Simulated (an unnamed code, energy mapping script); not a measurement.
# ScNiO2 in the infinite layer structure: energy mapping under LDA+U (6.6 eV) (strain along z +3 %)

How strongly do the moments of ScNiO2 in the infinite layer structure couple under LDA+U (6.6 eV)? The plan is to run several orders and fit a Heisenberg model.

Program: the unnamed code. Level of theory: LDA with U = 6.6 eV on Ni d, ortho-atomic projectors; plane waves, U on orthogonalised atomic orbitals unless named otherwise, collinear spin, no spin–orbit coupling. Results are calculated unless marked as measured.

### Step 1. The structure

Symmetry: P4/mmm, No. 123, tetragonal system. The conventional cell has a = 3.839 Å, b = 3.839 Å, c = 2.965 Å, α = 90.00°, β = 90.00°, γ = 90.00°. Nearest to Sc lie 8 O at 2.43 Å. Nearest to Ni lie 4 O at 1.92 Å. Nearest to O lie 2 Ni at 1.92 Å and 4 Sc at 2.43 Å. infinite layer prototype, lattice guessed from radii. Farther neighbours and most contacts between anions are not listed.

This cell was built for the study (infinite layer prototype, lattice guessed from radii), not taken from an experiment; the compound need not form in this structure.

The parent cell was relaxed beforehand in the unnamed code under PBE with U = 6.9 eV on Ni d, ortho-atomic projectors, from parallel moments.

This cell differs from the relaxed one by: strain along z +3 %. Atoms follow the cell and are not relaxed.

The U corrects the self-interaction that lets semilocal functionals spread d and f electrons too far. Its value here is typed, not computed.

### Step 2. A run to fix the orbital filling

A corrected shell can settle in several orbital fillings. One parallel run, with an occupation width a fifth wider than the orders use, therefore is to supply the occupation matrices. All orders start from them.

input.yaml

```yaml
crystal:
  lattice:
    - [3.839275391, 0.0, 0.0]
    - [0.0, 3.839275391, 0.0]
    - [0.0, 0.0, 2.9654304589]
  atoms:
    - { symbol: Sc, position: [0.5, 0.5, 0.5] }
    - { symbol: Ni, position: [0.0, 0.0, 0.0], spin: 2.0 }
    - { symbol: O, position: [0.5, 0.0, 0.0] }
    - { symbol: O, position: [0.0, 0.5, 0.0] }
magnetization:
  spin_polarized: true
kpoints:
  mp_grid: { grid: [9, 9, 12] }
hamiltonian:
  xc: lda
  hubbard:
    sites: [{ species: Ni, l: d, u_eff: 6.6 }]
    projectors: ortho-atomic
scf:
  occupations: { method: fermi_dirac, width: 0.048 }
output:
  eigenvalues: true
```

Run with:

```sh
$ dft run input.yaml --threads 4 --pin off --max-ram 8192MiB --backend cpu --events-out ev --progress --plain --runs-dir out
```

Numbers of over 12 decimals in the logs are rounded to 6 here.

Output:

```text
Engine: dft, aarch64-unknown-linux-gnu
Pseudopotentials: kind: paw
Pseudopotential: Sc, paw, valence charge 11, recommended cutoff 420 eV (normal), Sc.paw
Pseudopotential: Ni, paw, valence charge 18, recommended cutoff 420 eV (normal), Ni.paw
Pseudopotential: O, paw, valence charge 6, recommended cutoff 420 eV (normal), O.paw
Functional definition: SPW92
  exchange = slater_x
  correlation = pw_c
Crystal: 4 atoms, lattice volume = 43.711 Å³
Basis set: ecut = 420 eV, 865 PW (Γ)
Bands: 26, of which v1, the nominal top of the filled ones, is band 21 counted from 1 (20 counted from 0)
Symmetry: 16 space group operations
Space group: P4/mmm (ITA 123), of the structure as read, at distance tolerance 3.5e-5 Å
Magnetic group: BNS 123.339 (UNI 999), of the structure as read, at distance tolerance 3.5e-5 Å
k-points: 105 of 972
Non-local potential: Sc, projectors of the file, l = 0: 3, l = 1: 2, l = 2: 3, l = 3: 1
Non-local potential: Ni, projectors of the file, l = 0: 3, l = 1: 2, l = 2: 3, l = 3: 1
Non-local potential: O, projectors of the file, l = 0: 2, l = 1: 2, l = 2: 1
PAW form: soft (Blöchl's): semilocal exchange-correlation on the pseudo side does not see the compensation charge
PAW frozen core: Sc, regenerated for the run's functional, and the local potential with it (the file was generated under x = pbe(κ = 0.804, μ = 0.219515), c = pbe(β = 0.066725))
PAW frozen core: Ni, regenerated for the run's functional, and the local potential with it (the file was generated under x = pbe(κ = 0.804, μ = 0.219515), c = pbe(β = 0.066725))
PAW frozen core: O, regenerated for the run's functional, and the local potential with it (the file was generated under x = pbe(κ = 0.804, μ = 0.219515), c = pbe(β = 0.066725))
PAW one-centre angular grid: Sc, 590 points (default); XC on 64 Gauss nodes
PAW one-centre angular grid: Ni, 590 points (default); XC on 64 Gauss nodes
PAW one-centre angular grid: O, 110 points (default); XC on 64 Gauss nodes
Initial density: superposition of atomic densities (chi_scale 0.1, normalization cell, long waves kept (reshape's long-wave potential 0.00 eV rms))
Starting moments: Σ|m| = 2 μB on 1 of 4 sites
Initial wavefunctions: pseudopotential atomic-orbital guess
Functional: x = slater, c = lda
SCF iter   1: F=—  HF=-8976.176196 eV  |F-HF|=—  |Δ(HF+E_count)|=         —  Δρ=2.56e-1 (↑5.80e-2 ↓2.56e-1)  dr2=2.91e1  dr2_m=5.29e0  M=0.325 μB ∫|m|=0.415 μB  β_m=0.30  ethr=3.10e-3  ⟨swp⟩=4.8  Hψ=18879  notcnv=0
preconditioner: auto → Kerker (q_TF=auto, 2.699 Å⁻¹)  [metal: Δε(μ)=0.048 eV  Ē_g=13.788 eV  σ=0.048 eV  W_gap=0.24  n_scr=18 (ndim 8)  ℏωp=31.3 eV  f_vac=0.000  D(μ)=1.37/eV (n_scr^D=10)]
[...]
SCF iter   8: F=—  HF=-8973.623463 eV  |F-HF|=—  |Δ(HF+E_count)|=   9.85e-2  Δρ=4.33e-3 (↑2.74e-3 ↓4.33e-3)  dr2=1.19e-2  dr2_m=7.53e-4  M=0.786 μB ∫|m|=0.892 μB  β_m=0.71  ethr=5.48e-5  ⟨swp⟩=2.6  Hψ=11836  notcnv=0  defer=150
SCF iter   9: F=—  HF=-8973.623387 eV  |F-HF|=—  |Δ(HF+E_count)|=   7.55e-5  Δρ=2.08e-3 (↑2.08e-3 ↓1.00e-3)  dr2=1.59e-3  dr2_m=4.27e-4  M=0.777 μB ∫|m|=0.891 μB  β_m=0.71  ethr=2.91e-5  ⟨swp⟩=2.2  Hψ=10303  notcnv=0  defer=150
[...]
SCF 1 converged in 15 iterations: F = -8973.623054 eV  dr2 = 8.32e-9
[...]
Symmetry: 1 space group operations
k-points: 487 of 972 (time reversal used)
[...]
spin=Collinear: Kerker preconditioning applied to the charge; magnetization (m = ρ↑ − ρ↓) channel mixes plain (no charge-response kernel on spin).
[...]
SCF 2 converged in 13 iterations: F = -8973.623054 eV  dr2 = 2.40e-8
an SCF from ferromagnetic starting moments (0.00, 2.00, 0.00, 0.00 Bohr magnetons, atom by atom) closed no lower than the state that the run had reached (+0.00 meV in free energy), which stands; the SCF set out from the atoms and, under a Hubbard term, can stand on another filling of the shells than the run's state, so that by this SCF it is not known whether that order lies lower
SCF converged after 15 iterations
Magnetization: 0.7828 μB (20.8914 up, 20.1086 down)
Absolute magnetization: 0.8846 μB (∫|ρ↑−ρ↓|, with the PAW one-centre terms)
Spin contamination: 0.0475 ħ² per cell (⟨S²⟩ above its minimum at these occupations)
Per-site moments (μB) at R_I (Å): [(-0.003753, 1.000553), (0.772346, 0.791851), (-0.00759491, 0.791851), (-0.00759491, 0.791851)]
Free energy (F): -8973.623054 eV
Harris-Foulkes:  -8973.623054 eV  (|F-HF|=4.10e-9)
Internal energy: -8973.615908 eV  (E = F + TS)
E sigma→0 (E₀):  -8973.619481 eV
Entropy (-TS):   -0.007147 eV (-1.787 meV/atom)
Fermi energy:    12.682938 eV
--- Per-component energies (eV) ---
  E_band       = -492.293477
  E_kinetic    = 889.796046
  E_local      = -5573.922325  (includes V_loc(G=0)·N_el)
  E_nonlocal   = 834.064198
  E_hartree    = 2267.028000
  E_xc         = -331.777564
  E_vxc        = -423.308306  (∫ρ·V_xc dr)
  E_hubbard    = 1.633448  (on-site DFT+U / exact-exchange correction)
  E_vhub       = -25.704710  (the Hubbard potential's part of the band-sum identity)
  E_paw        = -2773.390679  (= ΣΔE_a)
  E_vpaw       = -727.286105  (= ΣTr[D̂ρ^β])
  E_aug_tail   = 0.005322  (compensation charges beyond the density's cutoff)
  E_ewald      = -4287.985240
  E_core_change = 0.932886  (= ΣΔE_core)
  E_smearing   = -0.007147  (= −TS)
  E_closure    = 0.000000  (closes the sum)
  Σ components = -8973.623054   (vs F -8973.623054, Δ=0.00e0)
--- Band table (eV; the first three rows and the last of 210) ---
  k-point 0 ↑: bands = [... 17 lower, 9.3432, 9.4943, 9.4943, 9.9953, 11.7840, 14.2085, 14.2690, 14.5012, ... 1 higher]
  k-point 1 ↑: bands = [... 17 lower, 9.3280, 9.4816, 9.4816, 9.7607, 11.9915, 14.2136, 14.4776, 14.6875, ... 1 higher]
  k-point 2 ↑: bands = [... 17 lower, 9.4337, 9.4424, 9.4424, 9.4923, 12.5676, 14.2276, 14.9491, 15.1638, ... 1 higher]
  k-point 104 ↓: bands = [... 17 lower, 10.8877, 11.0174, 11.8258, 12.1408, 14.0842, 14.1583, 14.6064, 15.3353, ... 1 higher]
Occupation matrices written to <dir>
```

Elapsed: 54 s, on 4 threads of Arm Neoverse V1, shared host; peak memory 1.3 GiB.

This step gave:

* final state: ferromagnetic
* electrons in the corrected shells: 8.779 e
* largest moment: 0.772 μB

### Step 3. Order 1: parallel, cell A of 8 atoms

The parallel order is the zero of energy for this cell and mesh.

input.yaml

```yaml
crystal:
  lattice:
    - [3.839275391, 0.0, 0.0]
    - [0.0, 3.839275391, 0.0]
    - [0.0, 0.0, 5.9308609179]
  atoms:
    - { symbol: Sc, position: [0.5, 0.5, 0.25] }
    - { symbol: Sc, position: [0.5, 0.5, 0.75] }
    - { symbol: Ni, position: [0.0, 0.0, 0.0], spin: 2.0 }
    - { symbol: Ni, position: [0.0, 0.0, 0.5], spin: 2.0 }
    - { symbol: O, position: [0.5, 0.0, 0.0] }
    - { symbol: O, position: [0.5, 0.0, 0.5] }
    - { symbol: O, position: [0.0, 0.5, 0.0] }
    - { symbol: O, position: [0.0, 0.5, 0.5] }
magnetization:
  spin_polarized: true
kpoints:
  mp_grid: { grid: [9, 9, 6] }
hamiltonian:
  xc: lda
  hubbard:
    sites:
      - { species: Ni, l: d, u_eff: 6.6 }
      - { site: 2, l: d, u_eff: 6.6, starting_ns: [{ spin: up, occupation_matrix: ni2_major }, { spin: down, occupation_matrix: ni2_minor }] }
      - { site: 3, l: d, u_eff: 6.6, starting_ns: [{ spin: up, occupation_matrix: ni2_major }, { spin: down, occupation_matrix: ni2_minor }] }
    projectors: ortho-atomic
    occupation_matrices:
      ni2_major:
        matrix:
          - [0.931, 0.0, 0.0, 0.0, 0.0]
          - [0.0, 0.981, 0.0, 0.0, 0.0]
          - [0.0, 0.0, 0.981, 0.0, 0.0]
          - [0.0, 0.0, 0.0, 0.901, 0.0]
          - [0.0, 0.0, 0.0, 0.0, 0.986]
      ni2_minor:
        matrix:
          - [0.907, 0.0, 0.0, 0.0, 0.0]
          - [0.0, 0.975, 0.0, 0.0, 0.0]
          - [0.0, 0.0, 0.975, 0.0, 0.0]
          - [0.0, 0.0, 0.0, 0.163, 0.0]
          - [0.0, 0.0, 0.0, 0.0, 0.981]
scf:
  occupations: { method: fermi_dirac, width: 0.04 }
output:
  eigenvalues: true
```

Output:

```text
[...]
Crystal: 8 atoms, lattice volume = 87.421 Å³
Basis set: ecut = 420 eV, 1739 PW (Γ)
Bands: 52, of which v1, the nominal top of the filled ones, is band 41 counted from 1 (40 counted from 0)
Symmetry: 32 space group operations
[...]
k-points: 60 of 486
[...]
Starting moments: Σ|m| = 4 μB on 2 of 8 sites
[...]
SCF iter   1: F=—  HF=-17954.710278 eV  |F-HF|=—  |Δ(HF+E_count)|=         —  Δρ=2.15e-1 (↑5.12e-2 ↓2.15e-1)  dr2=4.19e1  dr2_m=6.93e0  M=1.402 μB ∫|m|=1.437 μB  β_m=0.30  ethr=3.10e-3  ⟨swp⟩=5.9  Hψ=19554  notcnv=0  defer=2
[...]
SCF iter  15: F=-17947.243910 eV  HF=-17947.243910 eV  |F-HF|=1.38e-9  |Δ(HF+E_count)|=   2.80e-8  Δρ=9.99e-7 (↑9.99e-7 ↓8.54e-7)  dr2=1.95e-9  dr2_m=4.24e-10  M=1.570 μB ∫|m|=1.771 μB  ethr=1.22e-10  ⟨swp⟩=8.1  Hψ=16800  notcnv=0
SCF 1 converged in 15 iterations: F = -17947.243910 eV  dr2 = 1.95e-9
[...]
SCF converged after 15 iterations
Magnetization: 1.5695 μB (41.7848 up, 40.2152 down)
Absolute magnetization: 1.7692 μB (∫|ρ↑−ρ↓|, with the PAW one-centre terms)
[...]
Per-site moments (μB) at R_I (Å): [(-0.00336046, 1.000553), (-0.00336046, 1.000553), (0.773126, 0.791851), (0.773126, 0.791851), (-0.00741739, 0.791851), (-0.00741739, 0.791851), (-0.00741739, 0.791851), (-0.00741739, 0.791851)]
Free energy (F): -17947.243910 eV
[...]
Internal energy: -17947.233849 eV  (E = F + TS)
E sigma→0 (E₀):  -17947.238879 eV
Entropy (-TS):   -0.010061 eV (-1.258 meV/atom)
Fermi energy:    12.682489 eV
[...]
--- Specified on-site occupations, and those of the state reported ---
  electrons in the specified blocks: 17.5620 specified, 17.5587 found
  site 2 (l=d) ↓: largest change of an orbital's occupation 0.0006; electrons 4.0010 specified, 3.9998 found; spectral distance 0.0009
[...]
site 3 (l=d) ↑: largest change of an orbital's occupation 0.0004; electrons 4.7800 specified, 4.7795 found; spectral distance 0.0004
[...]
--- Band table (eV; the first three rows and the last of 120) ---
  k-point 0 ↑: bands = [... 37 lower, 9.4032, 9.4942, 9.4942, 9.9952, 10.3755, 11.7818, 14.2069, 14.2675, ... 7 higher]
  k-point 1 ↑: bands = [... 37 lower, 9.4023, 9.4816, 9.4816, 9.7606, 10.2920, 11.9894, 14.2119, 14.2814, ... 7 higher]
  k-point 2 ↑: bands = [... 37 lower, 9.4330, 9.4426, 9.4426, 9.4931, 10.0698, 12.5653, 14.2260, 14.2660, ... 7 higher]
  k-point 59 ↓: bands = [... 37 lower, 11.1407, 11.1557, 11.1557, 14.1334, 14.1334, 14.3128, 14.3128, 14.7193, ... 7 higher]
Occupation matrices written to <dir>
```

The job ended after 13 s (4 threads; peak memory 0.76 GiB; 48 s of CPU time).

Spin moment in the sphere by atom:

| atom | spin moment in the sphere (μB) |
| --- | --- |
| Sc1 | -0.003 |
| Sc2 | -0.003 |
| Ni3 | 0.773 |
| Ni4 | 0.773 |
| O5 | -0.007 |
| O6 | -0.007 |
| O7 | -0.007 |
| O8 | -0.007 |

The run ends ferromagnetic.

### Step 4. Run 2 (compensated +−; cell A, 8 atoms)

This order reverses 2 of the 2 neighbours at 2.96 Å, 0 of the 4 neighbours at 3.84 Å and 8 of the 8 neighbours at 4.85 Å, counted for an average magnetic atom.

input.yaml, as its differences from that of step 3:

```diff
@@ -9,3 +9,3 @@
     - { symbol: Ni, position: [0.0, 0.0, 0.0], spin: 2.0 }
-    - { symbol: Ni, position: [0.0, 0.0, 0.5], spin: 2.0 }
+    - { symbol: Ni, position: [0.0, 0.0, 0.5], spin: -2.0 }
     - { symbol: O, position: [0.5, 0.0, 0.0] }
@@ -24,3 +24,3 @@
       - { site: 2, l: d, u_eff: 6.6, starting_ns: [{ spin: up, occupation_matrix: ni2_major }, { spin: down, occupation_matrix: ni2_minor }] }
-      - { site: 3, l: d, u_eff: 6.6, starting_ns: [{ spin: up, occupation_matrix: ni2_major }, { spin: down, occupation_matrix: ni2_minor }] }
+      - { site: 3, l: d, u_eff: 6.6, starting_ns: [{ spin: up, occupation_matrix: ni2_minor }, { spin: down, occupation_matrix: ni2_major }] }
     projectors: ortho-atomic
```

Output:

```text
[...]
Crystal: 8 atoms, lattice volume = 87.421 Å³
Basis set: ecut = 420 eV, 1739 PW (Γ)
Bands: 52, of which v1, the nominal top of the filled ones, is band 41 counted from 1 (40 counted from 0)
Symmetry: 16 space group operations
[...]
k-points: 60 of 486
[...]
Starting moments: Σ|m| = 4 μB on 2 of 8 sites
Starting magnetic order: antiferromagnet; a translation exchanges its spin sublattices: spin-degenerate at every k-point
[...]
SCF iter   1: F=—  HF=-17954.721663 eV  |F-HF|=—  |Δ(HF+E_count)|=         —  Δρ=1.56e-1 (↑1.56e-1 ↓1.56e-1)  dr2=4.18e1  dr2_m=6.87e0  M=0.000 μB ∫|m|=1.458 μB  β_m=0.30  ethr=3.10e-3  ⟨swp⟩=5.2  Hψ=9520  notcnv=0  defer=6
[...]
SCF iter  14: F=-17947.242576 eV  HF=-17947.242576 eV  |F-HF|=5.31e-8  |Δ(HF+E_count)|=   2.22e-7  Δρ=4.72e-6 (↑4.72e-6 ↓4.72e-6)  dr2=8.34e-8  dr2_m=2.28e-9  M=0.000 μB ∫|m|=1.762 μB  ethr=1.22e-10  ⟨swp⟩=8.2  Hψ=12267  notcnv=0
SCF 1 converged in 14 iterations: F = -17947.242576 eV  dr2 = 8.34e-8
[...]
SCF converged after 14 iterations
Magnetization: 0.0000 μB (41.0000 up, 41.0000 down)
Absolute magnetization: 1.7597 μB (∫|ρ↑−ρ↓|, with the PAW one-centre terms)
[...]
Per-site moments (μB) at R_I (Å): [(-1.0623437618542548e-19, 1.000553), (2.105608380165057e-19, 1.000553), (0.780616, 0.791851), (-0.780616, 0.791851), (-0.00297717, 0.791851), (0.00297717, 0.791851), (-0.00297717, 0.791851), (0.00297717, 0.791851)]
Free energy (F): -17947.242576 eV
[...]
Internal energy: -17947.230477 eV  (E = F + TS)
E sigma→0 (E₀):  -17947.236527 eV
Entropy (-TS):   -0.012099 eV (-1.512 meV/atom)
Fermi energy:    12.668156 eV
[...]
--- Specified on-site occupations, and those of the state reported ---
  electrons in the specified blocks: 17.5620 specified, 17.5599 found
[...]
--- Band table (eV; the first three rows and the last of 120) ---
  k-point 0 ↑: bands = [... 37 lower, 9.5957, 9.5957, 9.9991, 10.8112, 11.8163, 14.2029, 14.2200, 14.2751, ... 7 higher]
  k-point 1 ↑: bands = [... 37 lower, 9.6125, 9.6125, 9.7534, 10.7425, 12.0128, 14.2227, 14.2720, 14.4125, ... 7 higher]
  k-point 2 ↑: bands = [... 37 lower, 9.6048, 9.6048, 9.6386, 10.5645, 12.5741, 14.2295, 14.2643, 14.3718, ... 7 higher]
  k-point 59 ↓: bands = [... 37 lower, 10.7469, 11.1423, 11.1691, 13.9641, 14.0308, 14.1294, 14.2931, 14.3050, ... 7 higher]
Occupation matrices written to <dir>
```

Elapsed: 6.8 s, on 4 threads; peak memory 0.73 GiB.

Spin moment in the sphere by atom:

| atom | spin moment in the sphere (μB) |
| --- | --- |
| Sc1 | 0.000 |
| Sc2 | 0.000 |
| Ni3 | 0.781 |
| Ni4 | -0.781 |
| O5 | -0.003 |
| O6 | 0.003 |
| O7 | -0.003 |
| O8 | 0.003 |

The run ends antiferromagnetic, 1.18 meV a magnetic atom above the parallel order of its cell (energies taken at zero occupation width, not the printed F).

### Step 5. Run 3 (parallel; cell B, 8 atoms)

A new cell needs its own zero of energy.

This run holds the same structure in another cell (a 3.839 → 2.965 Å, c 5.931 → 7.679 Å).

input.yaml

```yaml
crystal:
  lattice:
    - [0.0, 0.0, 2.9654304589]
    - [3.839275391, 0.0, 0.0]
    - [0.0, 7.678550782, 0.0]
  atoms:
    - { symbol: Sc, position: [0.5, 0.5, 0.25] }
    - { symbol: Sc, position: [0.5, 0.5, 0.75] }
    - { symbol: Ni, position: [0.0, 0.0, 0.0], spin: 2.0 }
    - { symbol: Ni, position: [0.0, 0.0, 0.5], spin: 2.0 }
    - { symbol: O, position: [0.0, 0.5, 0.0] }
    - { symbol: O, position: [0.0, 0.5, 0.5] }
    - { symbol: O, position: [0.0, 0.0, 0.25] }
    - { symbol: O, position: [0.0, 0.0, 0.75] }
magnetization:
  spin_polarized: true
kpoints:
  mp_grid: { grid: [12, 9, 5] }
hamiltonian:
  xc: lda
  hubbard:
    sites:
      - { species: Ni, l: d, u_eff: 6.6 }
      - { site: 2, l: d, u_eff: 6.6, starting_ns: [{ spin: up, occupation_matrix: ni2_major }, { spin: down, occupation_matrix: ni2_minor }] }
      - { site: 3, l: d, u_eff: 6.6, starting_ns: [{ spin: up, occupation_matrix: ni2_major }, { spin: down, occupation_matrix: ni2_minor }] }
    projectors: ortho-atomic
    occupation_matrices:
      ni2_major:
        matrix:
          - [0.931, 0.0, 0.0, 0.0, 0.0]
          - [0.0, 0.981, 0.0, 0.0, 0.0]
          - [0.0, 0.0, 0.981, 0.0, 0.0]
          - [0.0, 0.0, 0.0, 0.901, 0.0]
          - [0.0, 0.0, 0.0, 0.0, 0.986]
      ni2_minor:
        matrix:
          - [0.907, 0.0, 0.0, 0.0, 0.0]
          - [0.0, 0.975, 0.0, 0.0, 0.0]
          - [0.0, 0.0, 0.975, 0.0, 0.0]
          - [0.0, 0.0, 0.0, 0.163, 0.0]
          - [0.0, 0.0, 0.0, 0.0, 0.981]
scf:
  occupations: { method: fermi_dirac, width: 0.04 }
output:
  eigenvalues: true
```

Output:

```text
[...]
Crystal: 8 atoms, lattice volume = 87.421 Å³
Basis set: ecut = 420 eV, 1717 PW (Γ)
Bands: 52, of which v1, the nominal top of the filled ones, is band 41 counted from 1 (40 counted from 0)
Symmetry: 16 space group operations
[...]
k-points: 105 of 540
[...]
Starting moments: Σ|m| = 4 μB on 2 of 8 sites
[...]
k-point 1 ↑: bands = [... 37 lower, 9.9613, 10.1425, 10.3506, 10.8611, 11.1270, 11.8985, 12.6050, 14.2300, ... 7 higher]
  k-point 2 ↑: bands = [... 37 lower, 10.1572, 10.3926, 10.5002, 10.6918, 10.8668, 12.1380, 12.4033, 14.2685, ... 7 higher]
  k-point 104 ↓: bands = [... 37 lower, 10.8701, 11.6414, 11.7379, 12.8772, 13.4776, 14.2278, 14.3424, 14.8321, ... 7 higher]
Occupation matrices written to <dir>
[key lines of the parts left out:]
SCF converged after 16 iterations
Magnetization: 1.5556 μB (41.7778 up, 40.2222 down)
Free energy (F): -17947.247931 eV
Fermi energy:    12.707000 eV
```

The job ended after 23 s (4 threads; peak memory 1 GiB; 91 s of CPU time).

The run ends ferromagnetic. For each magnetic atom its energy differs from the parallel run of the first cell by -2.12 meV, an error that one common reference would have brought in.

(Continued in part 2 of 3.)

[Logs and program files are shortened in this print: banners, set-up blocks, solver, clock and traceback lines can be left out without a mark of their own.]

[Logs are printed without paths, hosts, clocks, repeated set-up lines and the standing remarks that a program may print on its own settings, such as how far it seeks lower states.]

[Hosts, paths, dates, database ids (printed as entryN), source tags and the programs' standing remarks are cut or masked in the printed files.]

[Where a cell is said to come from a database of computed structures, the database is the Materials Project.]
